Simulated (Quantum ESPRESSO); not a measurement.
## Near-edge structure at the Cd K edge of CdH2O2 (C2)

Aim: the near-edge shape at the Cd K edge of CdH2O2 (C2), and what the core hole does to it.

Main program and level: Quantum ESPRESSO 7.5; X-ray absorption near-edge structure, plane-wave PAW LDA, one-electron final states by a Lanczos continued fraction.

### 1. The structure

It takes space group C2 (No. 5, monoclinic). Conventional cell: a = 6.238 Å, b = 3.538 Å, c = 4.805 Å, α = 90.00°, β = 95.12°, γ = 90.00°. Nearest to Cd lie 6 O at 2.31 to 2.39 Å. O has 2 H at 0.98 to 2.21 Å and 3 Cd at 2.31 to 2.39 Å nearest. Nearest to H lie 1 O at 0.98 Å. Farther neighbours and most contacts between anions are not listed.

### 2. The field without a hole

A plain self-consistent run shows whether there is a gap, which decides the set-up of the core-hole run.

The PAW data sets are made with ld1.x, with reconstruction data.

Input file scf.in:

```
&control
   calculation='scf', prefix='x', pseudo_dir='../pp', outdir='tmp', tprnfor=.true.
/
&system
   ibrav=0, nat=5, ntyp=3, nbnd=17
   ecutwfc=47, ecutrho=560
   occupations='smearing', smearing='mv', degauss=0.015
/
&electrons
   conv_thr=5.0e-08, electron_maxstep=120
   mixing_beta=0.5
/
ATOMIC_SPECIES
Cd3 1.0 Cd.lda-n-kjpaw.UPF
O 1.0 O.lda-n-kjpaw.UPF
H 1.0 H.lda-n-kjpaw.UPF
CELL_PARAMETERS angstrom
  3.11881900 -1.76919100 0.00000000
  3.11881900 1.76919100 0.00000000
  -0.42858600 0.00000000 4.78607400
ATOMIC_POSITIONS crystal
Cd3  0.02282200 0.97717800 0.00000000
O    0.72164200 0.66514500 0.23594900
O    0.33485500 0.27835800 0.76405100
H    0.82592500 0.58910400 0.43048000
H    0.41089600 0.17407500 0.56952000
K_POINTS automatic
9 9 6 0 0 0
```

Started as:

```console
OMP_NUM_THREADS=1 mpirun --oversubscribe --bind-to none -np 4 pw.x -nk 4 -in scf.in > scf.out
```

The program printed:

```text
     [... banner and references ...]
using ibrav=0 with symmetry is DISCOURAGED, use correct ibrav instead

     G-vector sticks info
     --------------------

     Using Slab Decomposition

     bravais-lattice index     =            0
     lattice parameter (alat)  =       6.7759  a.u.
     unit-cell volume          =     356.4272 (a.u.)^3
     number of atoms/cell      =            5
     number of atomic types    =            3
     number of electrons       =        26.00
     number of Kohn-Sham states=           17
     kinetic-energy cutoff     =      47.0000  Ry
     charge density cutoff     =     560.0000  Ry
     scf convergence threshold =      5.0E-08
     mixing beta               =       0.5000
     number of iterations used =            8  plain     mixing
     Exchange-correlation= SLA  PZ   NOGX NOGC
                           (   1   1   0   0   0   0   0)

     celldm(1)=   6.775945  celldm(2)=   0.000000  celldm(3)=   0.000000
     celldm(4)=   0.000000  celldm(5)=   0.000000  celldm(6)=   0.000000

     crystal axes: (cart. coord. in units of alat)
               a(1) = (   0.869800  -0.493405   0.000000 )
               a(2) = (   0.869800   0.493405   0.000000 )
               a(3) = (  -0.119527   0.000000   1.334776 )

     reciprocal axes: (cart. coord. in units 2 pi/alat)
               b(1) = (  0.574845 -1.013366  0.051477 )
               b(2) = (  0.574845  1.013366  0.051477 )
               b(3) = ( -0.000000  0.000000  0.749189 )

     PseudoPot. #1 for Cd:     Pseudo is Projector augmented-wave + core cor, Zval = 12.0

     ../pp/O.lda-n-kjpaw.UPF
     Pseudo is Projector augmented-wave + core cor, Zval =  6.0
     Shape of augmentation charge: PSQ
     Using radial grid of 1095 points,  4 beta functions with:
                l(1) =   0
                l(2) =   0
                l(3) =   1
                l(4) =   1
     Q(r) pseudized with 0 coefficients

     ../pp/H.lda-n-kjpaw.UPF
     Pseudo is Projector augmented-wave, Zval =  1.0
     Shape of augmentation charge: PSQ
     Using radial grid of  929 points,  2 beta functions with:
                l(1) =   0
                l(2) =   0
     Q(r) pseudized with 0 coefficients

     atomic species   valence    mass     pseudopotential
     Cd3              12.00     1.00000     Cd( 1.00)
     O                 6.00     1.00000     O ( 1.00)
     H                 1.00     1.00000     H ( 1.00)

      2 Sym. Ops. (no inversion) found

   Cartesian axes

     site n.     atom                  positions (alat units)
         1        Cd3    tau(   1) = (   0.8697996   0.4708842   0.0000000  )
         2        O      tau(   2) = (   1.1780244  -0.0278759   0.3149391  )
         3        O      tau(   3) = (   0.4420475  -0.0278759   1.0198370  )
         4        H      tau(   4) = (   1.1793375  -0.1168487   0.5745944  )
         5        H      tau(   5) = (   0.4407344  -0.1168487   0.7601817  )

     number of k points=   140  Marzari-Vanderbilt smearing, width (Ry)=  0.0150

     Number of k-points >= 100: set verbosity='high' to print them.

     Dense  grid:    79773 G-vectors     FFT dimensions: (  54,  54,  72)

     Smooth grid:    15537 G-vectors     FFT dimensions: (  30,  30,  40)

     Initial potential from superposition of free atoms

     starting charge      25.9965, renormalised to      26.0000
     Starting wfcs are   19 randomized atomic wfcs
     Checking if some PAW data can be deallocated...

     per-process dynamical memory:    69.9 Mb

     Self-consistent Calculation

     iteration #  1     ecut=    47.00 Ry     beta= 0.50
     Davidson diagonalization with overlap
     ethr =  1.00E-02,  avg # of iterations =  4.3

     total energy              =    -455.20971439 Ry
     estimated scf accuracy    <       0.80012940 Ry

     iteration #  2     ecut=    47.00 Ry     beta= 0.50
     Davidson diagonalization with overlap
     ethr =  3.08E-03,  avg # of iterations =  3.9

     WARNING: integrated charge=    26.00030852, expected=    26.00000000

     total energy              =    -455.47219412 Ry
     estimated scf accuracy    <       0.17927592 Ry

     iteration #  3     ecut=    47.00 Ry     beta= 0.50
     Davidson diagonalization with overlap
     ethr =  6.90E-04,  avg # of iterations =  2.5

     WARNING: integrated charge=    26.00011694, expected=    26.00000000

     total energy              =    -455.50498673 Ry
     estimated scf accuracy    <       0.01680905 Ry

     iteration #  4     ecut=    47.00 Ry     beta= 0.50
     Davidson diagonalization with overlap
     c_bands:  1 eigenvalues not converged
     ethr =  6.47E-05,  avg # of iterations = 10.8

     WARNING: integrated charge=    26.00003451, expected=    26.00000000

     total energy              =    -455.51334664 Ry
     estimated scf accuracy    <       0.00289935 Ry

     iteration #  5     ecut=    47.00 Ry     beta= 0.50
     Davidson diagonalization with overlap
     c_bands:  1 eigenvalues not converged
     ethr =  1.12E-05,  avg # of iterations =  6.4

     total energy              =    -455.51406789 Ry
     estimated scf accuracy    <       0.00023046 Ry

[...]
c_bands:  1 eigenvalues not converged
[...]
WARNING: integrated charge=    26.00000513, expected=    26.00000000

     total energy              =    -455.51416229 Ry
[...]
total energy              =    -455.51417765 Ry
[...]
total energy              =    -455.51418095 Ry
[...]
iteration #  9     ecut=    47.00 Ry     beta= 0.50
     Davidson diagonalization with overlap
     ethr =  7.62E-09,  avg # of iterations =  2.5

     total energy              =    -455.51418155 Ry
     estimated scf accuracy    <       0.00000005 Ry

     iteration # 10     ecut=    47.00 Ry     beta= 0.50
     Davidson diagonalization with overlap
     ethr =  1.94E-10,  avg # of iterations =  6.7

     total energy              =    -455.51418166 Ry
     estimated scf accuracy    <       0.00000005 Ry

     iteration # 11     ecut=    47.00 Ry     beta= 0.50
     Davidson diagonalization with overlap
     ethr =  1.93E-10,  avg # of iterations =  1.6

     End of self-consistent calculation

     Number of k-points >= 100: set verbosity='high' to print the bands.

     the Fermi energy is     4.5621 ev

!    total energy              =    -455.51418166 Ry
     total all-electron energy =    -11480.929328 Ry
     estimated scf accuracy    <          8.4E-09 Ry
     smearing contrib. (-TS)   =       0.00000000 Ry
     internal energy E=F+TS    =    -455.51418166 Ry

     The total energy is F=E-TS. E is the sum of the following terms:
     one-electron contribution =     -60.05599637 Ry
     hartree contribution      =      50.04105676 Ry
     xc contribution           =     -38.60669890 Ry
     ewald contribution        =    -113.57782888 Ry
     one-center paw contrib.   =    -293.31471428 Ry

     convergence has been achieved in  11 iterations

     Forces acting on atoms (cartesian axes, Ry/au):

     atom    1 type  1   force =     0.00000000   -0.00239998   -0.00000000
     atom    2 type  2   force =     0.00113955    0.00045262   -0.01747403
     atom    3 type  2   force =    -0.00113955    0.00045262    0.01747403
     atom    4 type  3   force =    -0.00086569    0.00074737    0.00558434
     atom    5 type  3   force =     0.00086569    0.00074737   -0.00558434

     Total force =     0.026162     Total SCF correction =     0.000057

     XML data file, charge density, pseudopotentials, collected wavefunctions

=------------------------------------------------------------------------------=
   JOB DONE.
=------------------------------------------------------------------------------=
```

Wall time 21 s (4 MPI ranks of AMD EPYC 7R43, shared host); peak memory 0.17 GiB; 81 s of CPU time.

Absorbing atoms carry a label of their own (element plus a letter or digit), as the spectrum program needs them as separate species.

The mesh shows a gap of 1.55 eV, so the hole is first treated in a charged cell, without the excited electron.

### 3. Spectrum without a core hole, Cd atom 1

Without a hole the spectrum is the empty density of states of the right symmetry on the absorber, weighted by matrix elements. It needs only the small cell and serves as the baseline.

The absorber has 2 O at 2.31 Å, 2 O at 2.36 Å and 2 O at 2.39 Å (distorted octahedral, site symmetry 2).

Input file xspectra.in:

```
&input_xspectra
   calculation='xanes_dipole', edge='K'
   prefix='x', outdir='tmp', xiabs=1, xe0=4.4131
   xonly_plot=.false., x_save_file='xanes.sav'
   xniter=3000, xcheck_conv=20, xerror=0.005
   xcoordcrys=.false., xepsilon(1)=1, xepsilon(2)=0, xepsilon(3)=0
/
&plot
   xnepoint=501, xemin=-10, xemax=70, terminator=.true., cut_occ_states=.true.
   xgamma=0.4
/
&pseudos
   filecore='../Cd.wfc'
/
&cut_occ
   cut_desmooth=0.1, cut_stepl=0.05, cut_stepu=0.05, cut_ierror=1e-5
/
6 6 4 0 0 0
```

Started as:

```console
OMP_NUM_THREADS=1 mpirun --oversubscribe --bind-to none -np 4 xspectra.x -nk 4 -in xspectra.in > xspectra.out
```

The program printed:

```text
     [... banner and references ...]
Reading input_file

     calculation: xanes_dipole

     xepsilon  [cartesian coordinates]:   1.000000   0.000000   0.000000

     xonly_plot: FALSE
        => complete calculation: Lanczos + spectrum plot

     filecore (core-wavefunction file): ../Cd.wfc

     main plot parameters:
        cut_occ_states: TRUE
        gamma_mode:  constant
        -> using xgamma [eV]:  0.40
        xemin [eV]: -10.00
        xemax [eV]:  70.00
        xnepoint:  501
        xe0 [eV]:   4.413100 (energy zero read in input file)

[...]
x_save_file name:
     ->  xanes.sav
     x_save_file version:  2

     ... End STEP 1 ...

     ... Begin STEP 2 ...

     The spectrum is calculated using the following parameters:
        xe0 [eV]:    4.4131
        the occupied states are elimintate from the spectrum
        xemin [eV]: -10.00
        xemax [eV]:  70.00
        xnepoint:  501
        constant broadening parameter [eV]:    0.400
        Core level energy [eV]: -0.2671E+05
         (from electron binding energy of neutral atoms in X-ray data booklet)

     Cross-section successfully written in xanes.dat

     ... End STEP 2 ...

                                END JOB XSpectra
```

Elapsed: 49 s, on 4 MPI ranks; peak memory 0.14 GiB.

The core hole lives too briefly for so narrow a line (tabulated full width 7.3 eV). The run keeps xgamma small, and the tables are broadened afterwards: Lorentzian half width 3.64 eV (not a setting of the program: the run's 0.4 eV curve was folded afterwards with a further Lorentzian).

The Cd K spectrum, Cd atom 1, no core hole (energy from the lowest empty level; intensity scaled to a mean of 1 over the first 20 eV; folded afterwards to Lorentzian half width 3.64 eV; the points at xe0, where the cut of filled states can leave a spike, are interpolated; polarised curves are means over the symmetry-equivalent atoms):

```
E (eV)  isotropic  ε ∥ x  ε ∥ y  ε ∥ z
  -2.0       0.21   0.19   0.21   0.23
  -1.0       0.24   0.22   0.24   0.27
   0.0       0.29   0.26   0.28   0.32
   1.0       0.34   0.31   0.34   0.39
   2.0       0.42   0.37   0.40   0.48
   3.0       0.51   0.44   0.49   0.59
   4.0       0.62   0.54   0.60   0.71
   5.0       0.74   0.65   0.73   0.85
   6.0       0.88   0.79   0.89   0.98
   7.0       1.04   0.96   1.06   1.10
   8.0       1.20   1.15   1.24   1.20
   9.0       1.34   1.34   1.40   1.28
  10.0       1.45   1.51   1.51   1.31
  11.0       1.48   1.60   1.54   1.30
  12.0       1.43   1.56   1.47   1.26
  13.0       1.33   1.45   1.36   1.20
  14.0       1.23   1.31   1.23   1.14
  15.0       1.14   1.20   1.13   1.10
  16.0       1.08   1.12   1.06   1.06
  17.0       1.04   1.08   1.02   1.04
  18.0       1.02   1.06   0.99   1.02
  19.0       1.02   1.05   0.98   1.02
  20.0       1.03   1.05   0.98   1.04
  21.0       1.04   1.06   0.99   1.06
  22.0       1.05   1.06   1.00   1.08
  23.0       1.05   1.04   1.00   1.10
  24.0       1.03   1.00   0.99   1.10
  25.0       1.01   0.95   0.97   1.10
  26.0       0.98   0.91   0.95   1.07
  27.0       0.95   0.89   0.93   1.02
  28.0       0.92   0.87   0.92   0.97
  29.0       0.90   0.85   0.91   0.93
  30.0       0.88   0.85   0.90   0.90
  31.0       0.87   0.84   0.89   0.88
  32.0       0.87   0.84   0.89   0.88
```

Main maxima below 30 eV (height): 10.8 eV (1.48) and 22.3 eV (1.05). A K edge sees empty p states on the absorber.

### 4. Supercell without a hole, the energy reference

The photon energy needs a difference of total energies, so the cell and mesh of the coming hole run are first run without a hole.

Input file scf.in:

```
&control
   calculation='scf', prefix='x', pseudo_dir='../pp', outdir='tmp', tprnfor=.true.
/
&system
   ibrav=0, nat=15, ntyp=3, nbnd=43
   ecutwfc=47, ecutrho=560
   occupations='fixed'
/
&electrons
   conv_thr=1.5e-07, electron_maxstep=120
   mixing_beta=0.5
/
ATOMIC_SPECIES
Cd 1.0 Cd.lda-n-kjpaw.UPF
O 1.0 O.lda-n-kjpaw.UPF
H 1.0 H.lda-n-kjpaw.UPF
CELL_PARAMETERS angstrom
  2.69023300 -1.76919100 4.78607400
  -0.42858600 3.53838200 4.78607400
  -3.11881900 -5.30757300 0.00000000
ATOMIC_POSITIONS crystal
Cd   0.34094067 0.65905933 0.34094067
Cd   0.67427400 0.32572600 0.67427400
Cd   0.00760733 0.99239267 0.00760733
O    0.78145933 0.45448967 0.39467233
O    0.11479267 0.12115633 0.72800567
O    0.44812600 0.78782300 0.06133900
O    0.57070633 0.19334467 0.95749333
O    0.90403967 0.86001133 0.29082667
O    0.23737300 0.52667800 0.62416000
H    0.89047800 0.54000200 0.47544900
H    0.22381133 0.20666867 0.80878233
H    0.55714467 0.87333533 0.14211567
H    0.52179567 0.04772433 0.93682467
H    0.85512900 0.71439100 0.27015800
H    0.18846233 0.38105767 0.60349133
K_POINTS automatic
4 4 4 0 0 0
```

Started as:

```console
OMP_NUM_THREADS=1 mpirun --oversubscribe --bind-to none -np 4 pw.x -nk 4 -in scf.in > scf.out
```

The program printed:

```text
     [... banner and references ...]
[banner, memory and clock lines left out]
Found identity + (  0.3333 -0.3333  0.3333) symmetry
     This is a supercell, fractional translations are disabled

     G-vector sticks info

     bravais-lattice index     =            0
     lattice parameter (alat)  =      10.9006  a.u.
     unit-cell volume          =    1069.2817 (a.u.)^3
     number of atoms/cell      =           15
     number of atomic types    =            3
[...]
Forces acting on atoms (cartesian axes, Ry/au):

     atom    1 type  1   force =     0.00002029   -0.00233239    0.00000180
     atom    2 type  1   force =    -0.00000122   -0.00235301   -0.00001117
     atom    3 type  1   force =     0.00003849   -0.00230219   -0.00001341
[...]
atom   14 type  3   force =     0.00085824    0.00075558   -0.00558949
     atom   15 type  3   force =     0.00086016    0.00075391   -0.00559084

     Total force =     0.044818     Total SCF correction =     0.001330

     XML data file, charge density, pseudopotentials, collected wavefunctions
[key lines of the parts left out:]
!    total energy              =   -1366.54252983 Ry
convergence has been achieved in  11 iterations
```

Elapsed: 59 s, on 4 MPI ranks; peak memory 0.37 GiB.

Reference energy: -468618.003 eV with the cores included.

### 5. The atom with a core hole

The frozen core must hold the hole, so the absorber gets a data set of its own.

Input file Cd.lda-n-kjpaw-1sch.ld1.in:

```
&input
   title='Cd', zed=48., rel=1, iswitch=3, dft='PZ',
   config='1s1 2s2 2p6 3s2 3p6 3d10 4s2 4p6 5s2 5p1 4d10'
/
&inputp
   file_pseudopw='Cd.lda-n-kjpaw-1sch.UPF', author='',
   lpaw=.true.,
   pseudotype=3,
   lloc=-1,
   rcloc=2.4,
   which_augfun='PSQ',
   rmatch_augfun_nc=.true.,
   nlcc=.true.,
   new_core_ps=.true.,
   rcore=1.8,
   tm=.true.,
   zval=13,
   lgipaw_reconstruction=.true., use_paw_as_gipaw=.true.
/
6
5S  1  0  2.00  0.00  1.60  2.30  0.0
5S  1  0  0.00  6.00  1.60  2.30  0.0
5P  2  1  1.00  0.00  1.60  2.30  0.0
5P  2  1  0.00  8.00  1.60  2.30  0.0
4D  3  2  10.00  0.00  0.75  1.80  0.0
4D  3  2  0.00  4.30  0.75  1.80  0.0
```

Started as:

```console
ld1.x < Cd.lda-n-kjpaw-1sch.ld1.in > Cd.lda-n-kjpaw-1sch.ld1.out
```

The program printed:

```text
     [... banner and references ...]
PAW data will be used for GIPAW calculation
     --------------------------- All-electron run ----------------------------

     Cd
     scalar relativistic calculation

     atomic number is 48.00
     dft =PZ   lsd =0 sic =0 latt =0  beta=0.20 tr2=1.0E-14
     Exchange-correlation= PZ
                           (   1   1   0   0   0   0   0)
     mesh =1239 r(mesh) =  99.86297 a.u. xmin = -7.00 dx = 0.01250
     1 Ry =  13.60569312 eV, c = 137.03599908

     n l     nl                  e(Ry)          e(Ha)          e(eV)
     1 0     1S 1( 1.00)     -1993.1987      -996.5994    -27118.8500
     2 0     2S 1( 2.00)      -301.0946      -150.5473     -4096.6008
     2 1     2P 1( 6.00)      -273.4748      -136.7374     -3720.8139
[...]
3 2     3D 1(10.00)       -31.9148       -15.9574      -434.2234
[...]
4 2     4D 1(10.00)        -1.3899        -0.6949       -18.9099

     final scf error:  9.6E-15 reached in  36 iterations

     Etot =   -9210.013716 Ry,   -4605.006858 Ha, -125308.620274 eV

     Ekin =    9519.125721 Ry,    4759.562861 Ha,  129514.303359 eV
     Encl =  -22735.147958 Ry,  -11367.573979 Ha, -309327.446218 eV
     Eh   =    4275.495050 Ry,    2137.747525 Ha,   58171.073596 eV
     Exc  =    -269.486529 Ry,    -134.743264 Ha,   -3666.551011 eV

     normalization and overlap integrals

     s(1S/1S) =  1.000000  <r> =   0.0302  <r2> =    0.0012  r(max) =   0.0196
     s(1S/2S) = -0.012316
     s(1S/3S) = -0.005132
     s(1S/4S) = -0.002272
[...]
s(2S/2S) =  1.000000  <r> =   0.1298  <r2> =    0.0199  r(max) =   0.1098
[...]
s(2P/2P) =  1.000000  <r> =   0.1125  <r2> =    0.0154  r(max) =   0.0877
[...]
Encl =  -22735.147958 Ry,  -11367.573979 Ha, -309327.446218 eV
     Eh   =    4275.495050 Ry,    2137.747525 Ha,   58171.073596 eV
     Exc  =    -269.486529 Ry,    -134.743264 Ha,   -3666.551011 eV

     normalization and overlap integrals

[...]
s(3S/5S) = -0.000262
[...]
s(3P/5P) = -0.000161
     s(3D/3D) =  1.000000  <r> =   0.3243  <r2> =    0.1250  r(max) =   0.2570
     s(3D/4D) = -0.000478
     s(4S/4S) =  1.000000  <r> =   0.8535  <r2> =    0.8256  r(max) =   0.7721
     s(4S/5S) = -0.000161
     s(4P/4P) =  1.000000  <r> =   0.9227  <r2> =    0.9752  r(max) =   0.8116
     s(4P/5P) = -0.000097
     s(5S/5S) =  1.000000  <r> =   2.6161  <r2> =    7.8658  r(max) =   2.1518
     s(5P/5P) =  1.000000  <r> =   3.6687  <r2> =   15.9135  r(max) =   2.8329
     s(4D/4D) =  1.000000  <r> =   1.1826  <r2> =    1.6834  r(max) =   0.9313

     ------------------------ End of All-electron run ------------------------

     ---------------------- Testing the pseudopotential ----------------------

     Cd
     scalar relativistic calculation

     atomic number is 48.00   valence charge is 13.00
     dft = SLA  PZ   NOGX NOGC   lsd =0 sic =0 latt =0  beta=0.20 tr2=1.0E-14
     mesh =1239 r(mesh) =  99.86297 xmin = -7.00 dx = 0.01250

     n l     nl             e AE (Ry)        e PS (Ry)    De AE-PS (Ry)
     1 0     5S   1( 2.00)       -0.61416       -0.61417        0.00000
     2 1     5P   1( 1.00)       -0.20036       -0.20036        0.00000
     3 2     4D   1(10.00)       -1.38985       -1.38985        0.00000

     eps = 4.3E-16  iter =  3

     Etot =   -9210.013716 Ry,   -4605.006858 Ha, -125308.620274 eV
     Etotps =  -361.220467 Ry,    -180.610234 Ha,   -4914.654826 eV

     Ekin =     222.245144 Ry,     111.122572 Ha,    3023.799232 eV
     Encl =    -417.292182 Ry,    -208.646091 Ha,   -5677.549369 eV
     Ehrt =     103.313098 Ry,      51.656549 Ha,    1405.646301 eV
     Ecxc =    -269.486527 Ry,    -134.743264 Ha,   -3666.550989 eV
     (Ecc =      -4.851466 Ry,      -2.425733 Ha,     -66.007564 eV)

     ---------------------- End of pseudopotential test ----------------------
```

Run time: 1.3 s. Hardware: 1 MPI rank; peak memory 0.13 GiB.

Removing the core electron and adding it to the valence shell costs the free atom 26786.6 eV.

(Part 1 of 4 ends here.)

[Banner, clock and machine lines of the logs are left out without a mark of their own.]

[Logs are printed without paths, hosts, clocks, repeated set-up lines and the standing remarks that a program may print on its own settings, such as how far it seeks lower states.]

[Hosts, paths, dates, database ids (printed as entryN), source tags and the programs' standing remarks are cut or masked in the printed files.]

[Lists of maxima count a maximum above −3 eV only where it reaches 4 % of the highest in the window and stands out from its surroundings by 2 % of it (1.5 % where it reaches 55 %); shoulders and weaker maxima are passed over, and of the rest the first, up to two pre-edge ones and the few strongest are named.]
